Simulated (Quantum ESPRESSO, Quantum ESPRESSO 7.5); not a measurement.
# 1T-HfSSe, 1 layer: a series in the field along the normal

Aim: how the results for 1T-HfSSe, 1 layer change with the field along the normal.

Calculated with Quantum ESPRESSO 7.5; plane-wave DFT, PBE, GBRV ultrasoft pseudopotentials (geometry by pw.x at PBE-D3(BJ), GBRV ultrasoft).

**1. The structure**

The cell holds 3 atoms: 1 Se, 1 Hf and 1 S. Its edges and angles: a = 3.700 Å, b = 3.700 Å, c = 20.362 Å, α = 90.0°, β = 90.0°, γ = 120.0°. It derives from HfSSe. Vacuum lies along c.

Set-up: Cell and atoms are relaxed without a field with a D3(BJ) correction and then held. Sawtooth field with dipole correction, 17 Å of vacuum in the starting cell, Fermi-Dirac smearing of 0.002 Ry; bands along a path at each field.

Members -0.05, 0.1, -0.1, 0.2, -0.2, 0.3 and -0.3 took the same steps and show in the table alone.

This sheet is a model structure: its symmetry is held, and its stability is not tested here.

**2. Variable-cell relaxation of the reference**

What the set-up leaves free in this member is relaxed.

Contents of ref.relax.in:

```
&control
  prefix = 'ref.relax'
  outdir = './out'
  pseudo_dir = './pseudo'
  nstep = 80
  forc_conv_thr = 0.0004
  calculation = 'vc-relax'
  etot_conv_thr = 1e-06
/
&system
  ibrav = 0
  nat = 3
  ntyp = 3
  ecutwfc = 50
  ecutrho = 250
  vdw_corr = 'grimme-d3'
  dftd3_version = 4
  occupations = 'smearing'
  smearing = 'fd'
  degauss = 0.004
/
&electrons
  conv_thr = 1e-09
  mixing_beta = 0.4
  electron_maxstep = 120
  mixing_mode = 'plain'
/
&ions
/
&cell
  cell_dofree = '2Dxy'
  press_conv_thr = 0.3
/
ATOMIC_SPECIES
  Se  78.9710  se_pbe_v1.uspp.F.UPF
  Hf  178.4900  hf_pbe_v1.uspp.F.UPF
  S   32.0600  s_pbe_v1.4.uspp.F.UPF
CELL_PARAMETERS angstrom
  3.70000000000000 0.00000000000000 0.00000000000000
  -1.85000000000000 3.20429399400242 0.00000000000000
  0.00000000000000 0.00000000000000 20.36212157517727
ATOMIC_POSITIONS crystal
  Se  0.666666666700 0.333333333300 0.417441766499
  Hf  0.000000000000 0.000000000000 0.505959690732
  S   0.333333333300 0.666666666700 0.582558233501
K_POINTS automatic
  12 12 1 0 0 0
```

On the command line:

```sh
$ OMP_NUM_THREADS=1 mpirun -n 4 pw.x -nk 4 -in ref.relax.in > ref.relax.out
```

The program printed:

```text
Program PWSCF v.7.5 starts
[citation notice left out]

     Parallel version (MPI & OpenMP), running on       4 processor cores
     Number of MPI processes:                 4
     Threads/MPI process:                     1

     MPI processes distributed on     1 nodes
[...]
Current dimensions of program PWSCF are:
     Max number of different atomic species (ntypx) = 10
     Max number of k-points (npk) =  40000
     Max angular momentum in pseudopotentials (lmaxx) =  4
     Message from routine setup:
     using ibrav=0 with symmetry is DISCOURAGED, use correct ibrav instead

     K-points division:     npool     =       4
     Subspace diagonalization in iterative solution of the eigenvalue problem:
     a serial algorithm will be used

     G-vector sticks info
     --------------------
     sticks:   dense  smooth     PW     G-vecs:    dense   smooth      PW
     Sum         847     673    199               109087    77861   12471

     Using Slab Decomposition

     bravais-lattice index     =            0
     lattice parameter (alat)  =       6.9920  a.u.
     unit-cell volume          =    1629.1224 (a.u.)^3
     number of atoms/cell      =            3
     number of atomic types    =            3
     number of electrons       =        24.00
     number of Kohn-Sham states=           16
     kinetic-energy cutoff     =      50.0000  Ry
     charge density cutoff     =     250.0000  Ry
     scf convergence threshold =      1.0E-09
     mixing beta               =       0.4000
     number of iterations used =            8  plain     mixing
     energy convergence thresh.=      1.0E-06
     force convergence thresh. =      4.0E-04
     press convergence thresh. =      3.0E-01
     Exchange-correlation=  SLA  PW   PBX  PBC
                           (   1   4   3   4   0   0   0)
     nstep                     =           80

     celldm(1)=   6.991987  celldm(2)=   0.000000  celldm(3)=   0.000000
     celldm(4)=   0.000000  celldm(5)=   0.000000  celldm(6)=   0.000000

     crystal axes: (cart. coord. in units of alat)
               a(1) = (   1.000000   0.000000   0.000000 )
               a(2) = (  -0.500000   0.866025   0.000000 )
               a(3) = (   0.000000   0.000000   5.503276 )

     reciprocal axes: (cart. coord. in units 2 pi/alat)
               b(1) = (  1.000000  0.577350 -0.000000 )
               b(2) = (  0.000000  1.154701  0.000000 )
               b(3) = (  0.000000 -0.000000  0.181710 )

     PseudoPot. # 1 for Se read from file:
     ./pseudo/se_pbe_v1.uspp.F.UPF
     Pseudo is Ultrasoft + core correction, Zval =  6.0
     Generated by new atomic code, or converted to UPF format
     Using radial grid of  877 points,  6 beta functions with:
                l(1) =   0
                l(2) =   0
                l(3) =   1
                l(4) =   1
                l(5) =   2
                l(6) =   2
     Q(r) pseudized with  8 coefficients,  rinner =    1.300   1.300   1.300
                                                       1.300   1.300

     PseudoPot. # 2 for Hf read from file:
     ./pseudo/hf_pbe_v1.uspp.F.UPF
     Pseudo is Ultrasoft + core correction, Zval = 12.0
     Generated by new atomic code, or converted to UPF format
     Using radial grid of  921 points,  8 beta functions with:
                l(1) =   0
                l(2) =   0
                l(3) =   0
                l(4) =   1
                l(5) =   1
                l(6) =   2
                l(7) =   2
                l(8) =   3
     Q(r) pseudized with  6 coefficients,  rinner =    1.200   1.200   1.200
                                                       1.200   1.200   1.200
                                                       1.200

     PseudoPot. # 3 for S  read from file:
     ./pseudo/s_pbe_v1.4.uspp.F.UPF
     Pseudo is Ultrasoft + core correction, Zval =  6.0
     Generated by new atomic code, or converted to UPF format
     Using radial grid of  907 points,  6 beta functions with:
                l(1) =   0
                l(2) =   0
                l(3) =   1
                l(4) =   1
                l(5) =   2
                l(6) =   2
     Q(r) pseudized with  8 coefficients,  rinner =    1.300   1.300   1.300
                                                       1.300   1.300

     atomic species   valence    mass     pseudopotential
     Se                6.00    78.97100     Se( 1.00)
     Hf               12.00   178.49000     Hf( 1.00)
     S                 6.00    32.06000     S ( 1.00)

      6 Sym. Ops. (no inversion) found

   Cartesian axes

     site n.     atom                  positions (alat units)
         1        Se     tau(   1) = (   0.5000000   0.2886751   2.2972973  )
         2        Hf     tau(   2) = (   0.0000000   0.0000000   2.7844359  )
         3        S      tau(   3) = (  -0.0000000   0.5773503   3.2059788  )

     --------------------------------------------
     DFT-D3 Dispersion Correction (3-body terms):
     --------------------------------------------
       Reference C6 values for interpolation:

         atom   Coordination number   C6
         S          0.000           268.01
         S          0.995           261.99
         S          1.990           251.62
         Se         0.000           427.35
         Se         0.990           427.57
         Se         1.981           421.05
         Hf         0.000          2882.48
         Hf         1.925          1560.77
         Hf         3.884           841.95

       Values used:

         atom   Coordination number  R0_AB[au]  C6      C8
         Se         3.114            3.332    421.05  29958.36
         Hf         8.499            4.011    841.95 170130.07
         S          3.038            3.128    251.62  12327.26

         Molecular C6 ( Ry / a.u.^6 ) =      4269.07

     number of k points=    19  Fermi-Dirac smearing, width (Ry)=  0.0040
                       cart. coord. in units 2pi/alat
        k(    1) = (   0.0000000   0.0000000   0.0000000), wk =   0.0138889
        k(    2) = (   0.0000000   0.0962250   0.0000000), wk =   0.0833333
        k(    3) = (   0.0000000   0.1924501   0.0000000), wk =   0.0833333
        k(    4) = (   0.0000000   0.2886751   0.0000000), wk =   0.0833333
        k(    5) = (   0.0000000   0.3849002   0.0000000), wk =   0.0833333
        k(    6) = (   0.0000000   0.4811252   0.0000000), wk =   0.0833333
        k(    7) = (   0.0000000  -0.5773503   0.0000000), wk =   0.0416667
        k(    8) = (   0.0833333   0.1443376   0.0000000), wk =   0.0833333
[...]
atom    1 type  1   force =     0.00000000    0.00000000    0.03768814
     atom    2 type  2   force =    -0.00000000   -0.00000000   -0.00094391
     atom    3 type  3   force =     0.00000000    0.00000000   -0.03674423

     Total force =     0.052644     Total SCF correction =     0.000023

     Computing stress (Cartesian axis) and pressure

     negative rho (up, down):  1.168E-01 0.000E+00
          total   stress  (Ry/bohr**3)                   (kbar)     P=      -12.95
  -0.00006303   0.00000000   0.00000000           -9.27        0.00        0.00
  -0.00000000  -0.00006303   0.00000000           -0.00       -9.27        0.00
  -0.00000000  -0.00000000  -0.00013810           -0.00       -0.00      -20.32

     Energy error            =      8.0E-03 Ry
     Gradient error          =      3.8E-02 Ry/Bohr
     Cell gradient error     =      9.3E+00 kbar

     number of scf cycles    =   3
     number of bfgs steps    =   2

     enthalpy           old  =    -227.0274571475 Ry
     enthalpy           new  =    -227.0354605122 Ry

     CASE: enthalpy          _new < enthalpy          _old

     new trust radius        =       0.1170364092 bohr
     new conv_thr            =       0.0000000009 Ry

     new unit-cell volume =   1591.25148 a.u.^3 (   235.79914 Ang^3 )
     density =      2.03886 g/cm^3

CELL_PARAMETERS (angstrom)
   3.656741668  -0.000000000   0.000000000
  -1.828370834   3.166831180   0.000000000
   0.000000000   0.000000000  20.362121575

ATOMIC_POSITIONS (crystal)
Se               0.6666666667        0.3333333333        0.4243544460
Hf              -0.0000000000       -0.0000000000        0.5057302787
S                0.3333333333        0.6666666667        0.5758749661

[...]
NEW-OLD atomic charge density approx. for the potential
     New effective cutoffs (rho, wfc):  255.84   51.18

     Check: negative core charge=   -0.000004

     negative rho (up, down):  1.165E-01 0.000E+00

     total cpu time spent up to now is       80.2 secs

     per-process dynamical memory:   117.8 Mb

[...]
!    total energy              =    -227.04126759 Ry
[...]
Total force =     0.011644     Total SCF correction =     0.000048
[...]
number of bfgs steps    =   3
[...]
new trust radius        =       0.0294439529 bohr
[...]
!    total energy              =    -227.04150354 Ry
[...]
Total force =     0.001459     Total SCF correction =     0.000011
[...]
number of bfgs steps    =   4
[...]
new trust radius        =       0.0036820605 bohr
[...]
!    total energy              =    -227.04153251 Ry
[...]
Total force =     0.001137     Total SCF correction =     0.000002
[...]
number of bfgs steps    =   5
[...]
WARNING: bfgs curvature condition failed, Theta= 0.877
     new trust radius        =       0.0040502666 bohr
[...]
!    total energy              =    -227.04156198 Ry
[...]
Total force =     0.000969     Total SCF correction =     0.000007
[...]
number of bfgs steps    =   6
[...]
new trust radius        =       0.0060753999 bohr
[...]
!    total energy              =    -227.04160079 Ry
[...]
Total force =     0.000859     Total SCF correction =     0.000013
[...]
number of bfgs steps    =   7
[...]
new trust radius        =       0.0091130998 bohr
[...]
!    total energy              =    -227.04164852 Ry
[...]
Total force =     0.000760     Total SCF correction =     0.000007
[...]
number of bfgs steps    =   8
[...]
new trust radius        =       0.0136696497 bohr
[...]
!    total energy              =    -227.04169592 Ry
[...]
Total force =     0.000586     Total SCF correction =     0.000003
[...]
number of bfgs steps    =   9
[...]
new trust radius        =       0.0154651649 bohr
[...]
Self-consistent Calculation

     iteration #  1     ecut=    50.00 Ry     beta= 0.40
     Davidson diagonalization with overlap
     ethr =  1.00E-06,  avg # of iterations =  3.1

     Threshold (ethr) on eigenvalues was too large:
     Diagonalizing with lowered threshold

     Davidson diagonalization with overlap
     ethr =  4.22E-08,  avg # of iterations =  4.0

     negative rho (up, down):  1.167E-01 0.000E+00

     total cpu time spent up to now is      241.5 secs

     total energy              =    -227.04171346 Ry
     estimated scf accuracy    <       0.00000521 Ry

[...]
iteration #  9     ecut=    50.00 Ry     beta= 0.40
[...]
negative rho (up, down):  1.167E-01 0.000E+00

[...]
End of self-consistent calculation

          k = 0.0000 0.0000 0.0000 (  9693 PWs)   bands (ev):

   -64.1716 -32.8208 -32.7351 -32.7351 -15.0524 -13.8255  -6.2539  -4.6322
    -4.6322  -3.0568  -1.7777  -1.7777  -0.1459  -0.1459   0.4374   2.6884

          k = 0.0000 0.0968 0.0000 (  9691 PWs)   bands (ev):

   -64.1713 -32.8186 -32.7464 -32.7377 -14.9773 -13.8225  -6.1668  -4.8318
    -4.5993  -2.8989  -2.3468  -2.0029  -0.1228   0.1233   0.6321   2.8538

          k = 0.0000 0.1936 0.0000 (  9699 PWs)   bands (ev):

   -64.1703 -32.8125 -32.7771 -32.7446 -14.7664 -13.8132  -5.9345  -5.1870
    -4.5224  -3.4597  -2.6242  -2.3998  -0.3084   0.6335   0.9937   2.5240

          k = 0.0000 0.2904 0.0000 (  9734 PWs)   bands (ev):

   -64.1690 -32.8196 -32.8033 -32.7541 -14.4660 -13.7919  -5.7939  -5.3586
    -4.4586  -4.3831  -2.7101  -2.6923  -0.5968   1.0980   1.3086   2.6952

          k = 0.0000 0.3872 0.0000 (  9728 PWs)   bands (ev):

   -64.1677 -32.8604 -32.7953 -32.7635 -14.1731 -13.7309  -6.1712  -5.2991
    -4.6381  -4.4560  -3.0319  -2.8628  -0.8330   1.4518   1.6090   3.3369

          k = 0.0000 0.4840 0.0000 (  9722 PWs)   bands (ev):

   -64.1667 -32.8902 -32.7891 -32.7704 -14.0194 -13.5969  -6.6577  -5.2686
    -4.4940  -4.4592  -3.3500  -2.9017  -0.9650   1.7071   1.8398   3.6868

[...]
the Fermi energy is    -1.4214 ev

!    total energy              =    -227.04171484 Ry
     estimated scf accuracy    <          1.6E-12 Ry
     smearing contrib. (-TS)   =      -0.00000282 Ry
     internal energy E=F+TS    =    -227.04171202 Ry

     The total energy is F=E-TS. E is the sum of the following terms:
     one-electron contribution =    -727.01040258 Ry
     hartree contribution      =     363.16681909 Ry
     xc contribution           =    -113.91059420 Ry
     ewald contribution        =     250.76527104 Ry
     DFT-D3 Dispersion         =      -0.05280538 Ry

     convergence has been achieved in   9 iterations

     negative rho (up, down):  1.167E-01 0.000E+00

     Forces acting on atoms (cartesian axes, Ry/au):

     atom    1 type  1   force =     0.00000000    0.00000000    0.00013022
     atom    2 type  2   force =     0.00000000    0.00000000   -0.00023178
     atom    3 type  3   force =    -0.00000000   -0.00000000    0.00010156

     Total force =     0.000285     Total SCF correction =     0.000004

     Computing stress (Cartesian axis) and pressure

     negative rho (up, down):  1.167E-01 0.000E+00
          total   stress  (Ry/bohr**3)                   (kbar)     P=        0.13
   0.00000007  -0.00000000  -0.00000000            0.01       -0.00       -0.00
  -0.00000000   0.00000007  -0.00000000           -0.00        0.01       -0.00
   0.00000000   0.00000000   0.00000245            0.00        0.00        0.36

     Energy error            =
```

Wall time 5.3 min (4 MPI ranks of AMD EPYC 7R13 (Zen 3), shared host); peak memory 1.2 GiB; 21 min of CPU time.

Step by step:

```tsv
step	energy less that of the first step (eV)	largest force (eV/Å)	volume (Å³)
1	0.0000	1.8237	241.41
2	-0.1346	1.4354	239.85
3	-0.2435	0.9690	238.17
4	-0.3225	0.2236	235.80
5	-0.3257	0.0295	235.44
6	-0.3261	0.0238	235.66
7	-0.3265	0.0187	235.90
8	-0.3271	0.0171	236.26
9	-0.3277	0.0160	236.80
10	-0.3284	0.0114	237.61
11	-0.3286	0.0060	238.52
12	-0.3286	0.0031	238.54
13	-0.3294	0.0025	238.54
```

```tsv
cell as run	before	after	change
a (Å)	3.700	3.678	-0.6 %
b (Å)	3.700	3.678	-0.6 %
```

The atoms that moved most (Å, along periodic axes as changes of fractional coordinates times the final cell, across vacuum about the mean position):

```tsv
atom	dx	dy	dz	length
Se1	0.000	0.000	0.167	0.167
S3	0.000	0.000	-0.165	0.165
```

Final coordinates:

```xyz
3
Lattice="3.6779 0.0000 0.0000 -1.8390 3.1852 0.0000 0.0000 0.0000 20.3621" Properties=species:S:1:pos:R:3
Se    1.8390    1.0617    8.6674
Hf    0.0000    0.0000   10.2997
S     0.0000    2.1234   11.6975
```

 The last row is no step: it is a fresh SCF in the final cell with a new plane-wave basis, -1 meV from the row before.

Read from the output:

* free energy: -3089.0607 eV
* Fermi energy: -1.422 eV

(Continued in part 2 of 4.)

[Logs are printed without paths, hosts, clocks, repeated set-up lines and the standing remarks that a program may print on its own settings, such as how far it seeks lower states.]

[Hosts, paths, dates, database ids (printed as entryN), source tags and the programs' standing remarks are cut or masked in the printed files.]

[Maps of the electrostatic potential energy from the unnamed code leave out the sawtooth potential of an applied field or a dipole correction, so their vacuum need not be flat; planar profiles and work functions include it.]
